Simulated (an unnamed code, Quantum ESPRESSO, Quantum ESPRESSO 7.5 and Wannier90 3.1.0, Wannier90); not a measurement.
# zigzag Nb chain, bond 2.35 Å, width 1.2 Å: Wannier functions and conductance

Wanted: localised orbitals and the quantum conductance of this wire: zigzag Nb chain, bond 2.35 Å, width 1.2 Å.

Calculated with Quantum ESPRESSO 7.5 and Wannier90 3.1.0; plane-wave DFT, LDA, GBRV ultrasoft pseudopotentials (cross-check by the unnamed code with PAW datasets).

## 1. The starting structure

The cell holds 2 atoms: 2 Nb. Cell: a = 9.000 Å, b = 8.000 Å, c = 4.041 Å, α = 90.0°, β = 90.0°, γ = 90.0°. Vacuum lies along a and b. The structure's axis is c.

## 2. SCF with pw.x

The input, scf.in:

```
&control
  prefix = 'scf'
  outdir = './out'
  pseudo_dir = './pseudo'
  calculation = 'scf'
  tprnfor = .true.
/
&system
  ibrav = 0
  nat = 2
  ntyp = 1
  ecutwfc = 34
  ecutrho = 170
  occupations = 'smearing'
  smearing = 'mv'
  degauss = 0.005
/
&electrons
  conv_thr = 1e-07
  mixing_beta = 0.4
  electron_maxstep = 120
  mixing_mode = 'local-TF'
/
ATOMIC_SPECIES
  Nb  92.9064  nb_lda_v1.uspp.F.UPF
CELL_PARAMETERS angstrom
  9.00000000000000 0.00000000000000 0.00000000000000
  0.00000000000000 8.00000000000000 0.00000000000000
  0.00000000000000 0.00000000000000 4.04103947023535
ATOMIC_POSITIONS crystal
  Nb  -0.066666666700 0.000000000000 0.000000000000
  Nb  0.066666666700 0.000000000000 0.500000000000
K_POINTS automatic
  1 1 16 0 0 0
```

Command:

```
OMP_NUM_THREADS=1 mpirun -n 2 pw.x -nk 1 -in scf.in > scf.out
```

Log:

```text
Program PWSCF v.7.5 starts
[citation notice left out]

     Parallel version (MPI & OpenMP), running on       2 processor cores
     Number of MPI processes:                 2
     Threads/MPI process:                     1

     MPI processes distributed on     1 nodes
[...]
Current dimensions of program PWSCF are:
     Max number of different atomic species (ntypx) = 10
     Max number of k-points (npk) =  40000
     Max angular momentum in pseudopotentials (lmaxx) =  4
     Message from routine setup:
     using ibrav=0 with symmetry is DISCOURAGED, use correct ibrav instead

     R & G space division:  proc/nbgrp/npool/nimage =       2
     Subspace diagonalization in iterative solution of the eigenvalue problem:
     a serial algorithm will be used

     Parallelization info
     --------------------
     sticks:   dense  smooth     PW     G-vecs:    dense   smooth      PW
     Min        1744    1393    395                36755    26291    4032
     Max        1745    1394    396                36756    26292    4033
     Sum        3489    2787    791                73511    52583    8065

     Using Slab Decomposition

     bravais-lattice index     =            0
     lattice parameter (alat)  =      17.0075  a.u.
     unit-cell volume          =    1963.4606 (a.u.)^3
     number of atoms/cell      =            2
     number of atomic types    =            1
     number of electrons       =        26.00
     number of Kohn-Sham states=           17
     kinetic-energy cutoff     =      34.0000  Ry
     charge density cutoff     =     170.0000  Ry
     scf convergence threshold =      1.0E-07
     mixing beta               =       0.4000
     number of iterations used =            8  local-TF  mixing
     Exchange-correlation= SLA  PZ   NOGX NOGC
                           (   1   1   0   0   0   0   0)

     celldm(1)=  17.007535  celldm(2)=   0.000000  celldm(3)=   0.000000
     celldm(4)=   0.000000  celldm(5)=   0.000000  celldm(6)=   0.000000

     crystal axes: (cart. coord. in units of alat)
               a(1) = (   1.000000   0.000000   0.000000 )
               a(2) = (   0.000000   0.888889   0.000000 )
               a(3) = (   0.000000   0.000000   0.449004 )

     reciprocal axes: (cart. coord. in units 2 pi/alat)
               b(1) = (  1.000000  0.000000  0.000000 )
               b(2) = (  0.000000  1.125000  0.000000 )
               b(3) = (  0.000000  0.000000  2.227150 )

     PseudoPot. # 1 for Nb read from file:
     ./pseudo/nb_lda_v1.uspp.F.UPF
     Pseudo is Ultrasoft + core correction, Zval = 13.0
     Generated by new atomic code, or converted to UPF format
     Using radial grid of  887 points,  6 beta functions with:
                l(1) =   0
                l(2) =   0
                l(3) =   1
                l(4) =   1
                l(5) =   2
                l(6) =   2
     Q(r) pseudized with  6 coefficients,  rinner =    1.000   1.000   1.000
                                                       1.000   1.000

     atomic species   valence    mass     pseudopotential
     Nb               13.00    92.90640     Nb( 1.00)

      8 Sym. Ops., with inversion, found ( 4 have fractional translation)

   Cartesian axes

     site n.     atom                  positions (alat units)
         1        Nb     tau(   1) = (  -0.0666667   0.0000000   0.0000000  )
         2        Nb     tau(   2) = (   0.0666667   0.0000000   0.2245022  )

     number of k points=     9  Marzari-Vanderbilt smearing, width (Ry)=  0.0050
                       cart. coord. in units 2pi/alat
        k(    1) = (   0.0000000   0.0000000   0.0000000), wk =   0.1250000
        k(    2) = (   0.0000000   0.0000000   0.1391969), wk =   0.2500000
        k(    3) = (   0.0000000   0.0000000   0.2783937), wk =   0.2500000
        k(    4) = (   0.0000000   0.0000000   0.4175906), wk =   0.2500000
        k(    5) = (   0.0000000   0.0000000   0.5567874), wk =   0.2500000
        k(    6) = (   0.0000000   0.0000000   0.6959843), wk =   0.2500000
        k(    7) = (   0.0000000   0.0000000   0.8351812), wk =   0.2500000
        k(    8) = (   0.0000000   0.0000000   0.9743780), wk =   0.2500000
        k(    9) = (   0.0000000   0.0000000  -1.1135749), wk =   0.1250000

     Dense  grid:    73511 G-vectors     FFT dimensions: (  72,  64,  32)

     Smooth grid:    52583 G-vectors     FFT dimensions: (  64,  60,  30)

     Estimated max dynamical RAM per process >     138.49 MB

     Estimated total dynamical RAM >     276.98 MB

     Check: negative core charge=   -0.000002

     Initial potential from superposition of free atoms

     starting charge      25.9957, renormalised to      26.0000

     negative rho (up, down):  3.111E-03 0.000E+00
     Starting wfcs are   26 randomized atomic wfcs

     total cpu time spent up to now is        0.5 secs

     per-process dynamical memory:    33.1 Mb

     Self-consistent Calculation

     iteration #  1     ecut=    34.00 Ry     beta= 0.40
     Davidson diagonalization with overlap
     ethr =  1.00E-02,  avg # of iterations =  2.0

     negative rho (up, down):  9.598E-04 0.000E+00

     total cpu time spent up to now is        1.4 secs

     total energy              =    -235.60577133 Ry
     estimated scf accuracy    <       0.32216921 Ry

     iteration #  2     ecut=    34.00 Ry     beta= 0.40
[...]
negative rho (up, down):  2.261E-05 0.000E+00

[...]
total energy              =    -235.49980301 Ry
     estimated scf accuracy    <       0.20427633 Ry

     iteration #  3     ecut=    34.00 Ry     beta= 0.40
[...]
negative rho (up, down):  7.744E-05 0.000E+00

[...]
total energy              =    -235.53917774 Ry
     estimated scf accuracy    <       0.02801679 Ry

     iteration #  4     ecut=    34.00 Ry     beta= 0.40
[...]
negative rho (up, down):  1.019E-04 0.000E+00

[...]
total energy              =    -235.54201242 Ry
     estimated scf accuracy    <       0.01314988 Ry

     iteration #  5     ecut=    34.00 Ry     beta= 0.40
[...]
negative rho (up, down):  1.629E-04 0.000E+00

[...]
total energy              =    -235.54184898 Ry
     estimated scf accuracy    <       0.00465242 Ry

     iteration #  6     ecut=    34.00 Ry     beta= 0.40
[...]
negative rho (up, down):  7.372E-04 0.000E+00

[...]
total energy              =    -235.54184810 Ry
     estimated scf accuracy    <       0.00123902 Ry

     iteration #  7     ecut=    34.00 Ry     beta= 0.40
[...]
negative rho (up, down):  1.581E-03 0.000E+00

[...]
total energy              =    -235.54225343 Ry
     estimated scf accuracy    <       0.00087161 Ry

     iteration #  8     ecut=    34.00 Ry     beta= 0.40
[...]
negative rho (up, down):  2.799E-03 0.000E+00

[...]
total energy              =    -235.54235444 Ry
     estimated scf accuracy    <       0.00006926 Ry

     iteration #  9     ecut=    34.00 Ry     beta= 0.40
[...]
negative rho (up, down):  2.869E-03 0.000E+00

[...]
total energy              =    -235.54237598 Ry
     estimated scf accuracy    <       0.00001060 Ry

     iteration # 10     ecut=    34.00 Ry     beta= 0.40
[...]
negative rho (up, down):  3.068E-03 0.000E+00

[...]
total energy              =    -235.54237445 Ry
     estimated scf accuracy    <       0.00000790 Ry

     iteration # 11     ecut=    34.00 Ry     beta= 0.40
[...]
negative rho (up, down):  3.089E-03 0.000E+00

[...]
total energy              =    -235.54237542 Ry
     estimated scf accuracy    <       0.00000029 Ry

     iteration # 12     ecut=    34.00 Ry     beta= 0.40
[...]
negative rho (up, down):  3.098E-03 0.000E+00

[...]
End of self-consistent calculation

          k = 0.0000 0.0000 0.0000 (  6545 PWs)   bands (ev):

   -55.8711 -55.1126 -33.0195 -32.1727 -31.9091 -31.5586 -31.3353 -30.1600
    -3.1608  -2.6250  -2.2457  -1.8251  -1.1885  -0.7567  -0.6297   0.0297
     0.7186

          k = 0.0000 0.0000 0.1392 (  6563 PWs)   bands (ev):

   -55.8642 -55.1203 -33.0175 -32.1854 -31.9038 -31.5377 -31.3410 -30.1674
    -3.1078  -2.7241  -2.2805  -1.8076  -1.0702  -0.8061  -0.5498   0.0878
     0.5190

          k = 0.0000 0.0000 0.2784 (  6560 PWs)   bands (ev):

   -55.8437 -55.1431 -33.0100 -32.2226 -31.8879 -31.4772 -31.3578 -30.1902
    -2.9505  -2.9353  -2.3616  -1.7610  -0.9456  -0.8143  -0.3358   0.0743
     0.2588

          k = 0.0000 0.0000 0.4176 (  6552 PWs)   bands (ev):

   -55.8103 -55.1799 -32.9944 -32.2812 -31.8620 -31.3849 -31.3829 -30.2293
    -3.1478  -2.6936  -2.4475  -1.7126  -1.1518  -0.5495  -0.4208  -0.0383
     0.4877

          k = 0.0000 0.0000 0.5568 (  6560 PWs)   bands (ev):

   -55.7651 -55.2290 -32.9676 -32.3569 -31.8271 -31.4214 -31.2628 -30.2861
    -3.3069  -2.5080  -2.3467  -1.7554  -1.3953  -0.7910  -0.3200   0.2974
     0.5905

          k = 0.0000 0.0000 0.6960 (  6560 PWs)   bands (ev):

   -55.7095 -55.2885 -32.9271 -32.4443 -31.7844 -31.4657 -31.1260 -30.3616
    -3.3876  -2.5269  -2.0484  -1.8945  -1.6489  -0.8635  -0.1358   0.4858
     0.6325

[...]
the Fermi energy is    -0.8663 ev

!    total energy              =    -235.54237557 Ry
     estimated scf accuracy    <       0.00000006 Ry
     smearing contrib. (-TS)   =      -0.00017591 Ry
     internal energy E=F+TS    =    -235.54219966 Ry

     The total energy is F=E-TS. E is the sum of the following terms:
     one-electron contribution =    -346.06911355 Ry
     hartree contribution      =     168.53682329 Ry
     xc contribution           =     -36.29518082 Ry
     ewald contribution        =     -21.71472859 Ry

     convergence has been achieved in  12 iterations

     negative rho (up, down):  3.098E-03 0.000E+00

     Forces acting on atoms (cartesian axes, Ry/au):

     atom    1 type  1   force =     0.00255367    0.00000000    0.00000000
     atom    2 type  1   force =    -0.00255367    0.00000000    0.00000000

     Total force =     0.003611     Total SCF correction =     0.001247
     SCF correction compared to forces is large: reduce conv_thr to get better values

[...]
=------------------------------------------------------------------------------=
   JOB DONE.
=------------------------------------------------------------------------------=
```

It took 11 s on 2 MPI ranks of Arm Neoverse V2, shared host; peak memory 0.36 GiB; 23 s of CPU time.

This step gave:

```
free energy  : -3204.7173 eV
Fermi energy : -0.8663 eV
```

The program's own clock; routines nest. Time by routine:

```
  routine  wall time (s)  calls
    PWSCF          10.88      1
electrons          10.14      1
  c_bands           5.36     12
  cegterg           5.11    108
    h_psi           4.14    418
     fftw           3.96  11234
 vloc_psi           3.66    418
 sum_band           2.24     12
     newd           1.36     13
  mix_rho           1.22     12
     ffts           0.64   1232
 init_run           0.48      1
   calbec           0.35    562
  wfcinit           0.27      1
```

The run needed 12 iterations to bring the estimated error under 1e-07 Ry; the largest force on any atom, held or free, is 0.07 eV/Å.

## 3. Full uniform mesh without symmetry

Wannier90 needs the states on a whole uniform mesh, listed point by point, without symmetry.

nscf.in is the input of step 2 with these lines changed:

```diff
@@ -1,7 +1,6 @@
 &control
-  prefix = 'scf'
+  prefix = 'nscf'
   outdir = './out'
   pseudo_dir = './pseudo'
-  calculation = 'scf'
-  tprnfor = .true.
+  calculation = 'nscf'
 /
@@ -16,5 +15,8 @@
   degauss = 0.005
+  nosym = .true.
+  noinv = .true.
+  nbnd = 37
 /
 &electrons
-  conv_thr = 1e-07
+  conv_thr = 1e-09
   mixing_beta = 0.4
@@ -22,2 +24,3 @@
   mixing_mode = 'local-TF'
+  diago_full_acc = .true.
 /
@@ -32,3 +35,11 @@
   Nb  0.066666666700 0.000000000000 0.500000000000
-K_POINTS automatic
-  1 1 16 0 0 0
+K_POINTS crystal
+8
+  0.0000000000 0.0000000000 0.0000000000 0.125
+  0.0000000000 0.0000000000 0.1250000000 0.125
+  0.0000000000 0.0000000000 0.2500000000 0.125
+  0.0000000000 0.0000000000 0.3750000000 0.125
+  0.0000000000 0.0000000000 0.5000000000 0.125
+  0.0000000000 0.0000000000 0.6250000000 0.125
+  0.0000000000 0.0000000000 0.7500000000 0.125
+  0.0000000000 0.0000000000 0.8750000000 0.125
```

Command:

```
cp -r out/scf.save out/nscf.save
cp out/scf.xml out/nscf.xml
OMP_NUM_THREADS=1 mpirun -n 2 pw.x -nk 1 -in nscf.in > nscf.out
```

Log:

```text
[banner, memory and clock lines left out]
Program PWSCF v.7.5 starts
[citation notice left out]

[...]
bravais-lattice index     =            0
     lattice parameter (alat)  =      17.0075  a.u.
     unit-cell volume          =    1963.4606 (a.u.)^3
     number of atoms/cell      =            2
     number of atomic types    =            1
     number of electrons       =        26.00
     number of Kohn-Sham states=           37
     kinetic-energy cutoff     =      34.0000  Ry
     charge density cutoff     =     170.0000  Ry
     Exchange-correlation= SLA  PZ   NOGX NOGC
                           (   1   1   0   0   0   0   0)

[...]
PseudoPot. # 1 for Nb read from file:
     ./pseudo/nb_lda_v1.uspp.F.UPF
     Pseudo is Ultrasoft + core correction, Zval = 13.0
     Generated by new atomic code, or converted to UPF format
     Using radial grid of  887 points,  6 beta functions with:
                l(1) =   0
                l(2) =   0
                l(3) =   1
                l(4) =   1
                l(5) =   2
                l(6) =   2
     Q(r) pseudized with  6 coefficients,  rinner =    1.000   1.000   1.000
                                                       1.000   1.000

     atomic species   valence    mass     pseudopotential
     Nb               13.00    92.90640     Nb( 1.00)

     No symmetry found

[...]
number of k points=     8  Marzari-Vanderbilt smearing, width (Ry)=  0.0050
[...]
Dense  grid:    73511 G-vectors     FFT dimensions: (  72,  64,  32)

     Smooth grid:    52583 G-vectors     FFT dimensions: (  64,  60,  30)

     Check: negative core charge=   -0.000002

     The potential is recalculated from file :
     ./out/nscf.save/charge-density

     negative rho (up, down):  3.098E-03 0.000E+00
     Starting wfcs are   26 randomized atomic wfcs +   11 random wfcs

     Band Structure Calculation
     Davidson diagonalization with overlap

     ethr =  3.85E-12,  avg # of iterations = 50.2

     End of band structure calculation

          k = 0.0000 0.0000 0.0000 (  6545 PWs)   bands (ev):

   -55.8726 -55.1140 -33.0214 -32.1737 -31.9106 -31.5597 -31.3367 -30.1616
    -3.1620  -2.6263  -2.2475  -1.8264  -1.1898  -0.7580  -0.6307   0.0296
     0.7177   0.8469   1.3924   1.5469   2.4679   2.8750   3.3540   4.4980
     4.5910   4.8074   5.0086   6.9373   7.4199   7.4970   8.3887   9.4303
     9.5355   9.6557   9.7054   9.9555   9.9901

          k = 0.0000 0.0000 0.2784 (  6560 PWs)   bands (ev):

   -55.8451 -55.1444 -33.0118 -32.2236 -31.8894 -31.4783 -31.3592 -30.1917
    -2.9516  -2.9367  -2.3634  -1.7624  -0.9469  -0.8154  -0.3369   0.0731
     0.2586   0.8997   1.3535   1.7347   2.7278   3.0643   3.4687   4.6065
     4.7240   4.8981   5.1322   5.9855   7.4916   7.5202   8.5398   8.6240
     8.8033   8.9899   9.6761   9.6874   9.9821

[...]
the Fermi energy is    -0.8274 ev
     (compare with:    -0.8663 eV, computed in scf)

[...]
```

Elapsed: 12 s, on 2 MPI ranks; peak memory 0.14 GiB.

Read from the output:

| Quantity | Value |
| --- | --- |
| Fermi energy | -0.8274 eV |

The program's own clock; routines nest. Time by routine:

```
     routine  wall time (s)  calls
       PWSCF          11.64      1
   electrons          11.33      1
     c_bands          11.33      1
     cegterg          10.97     25
       h_psi            6.7    435
    vloc_psi           5.98    435
        fftw           5.43  14764
     cdiaghg           0.54    410
h_psi:calbec           0.35    435
      calbec           0.35    435
  add_vuspsi           0.34    435
       s_psi           0.33    435
    init_run           0.22      1
        newd           0.11      1
```

(Continued in part 2 of 5.)

[Logs are printed without paths, hosts, clocks, repeated set-up lines and the standing remarks that a program may print on its own settings, such as how far it seeks lower states.]

[Hosts, paths, dates, database ids (printed as entryN), source tags and the programs' standing remarks are cut or masked in the printed files.]

[Maps of the electrostatic potential energy from the unnamed code leave out the sawtooth potential of an applied field or a dipole correction, so their vacuum need not be flat; planar profiles and work functions include it.]
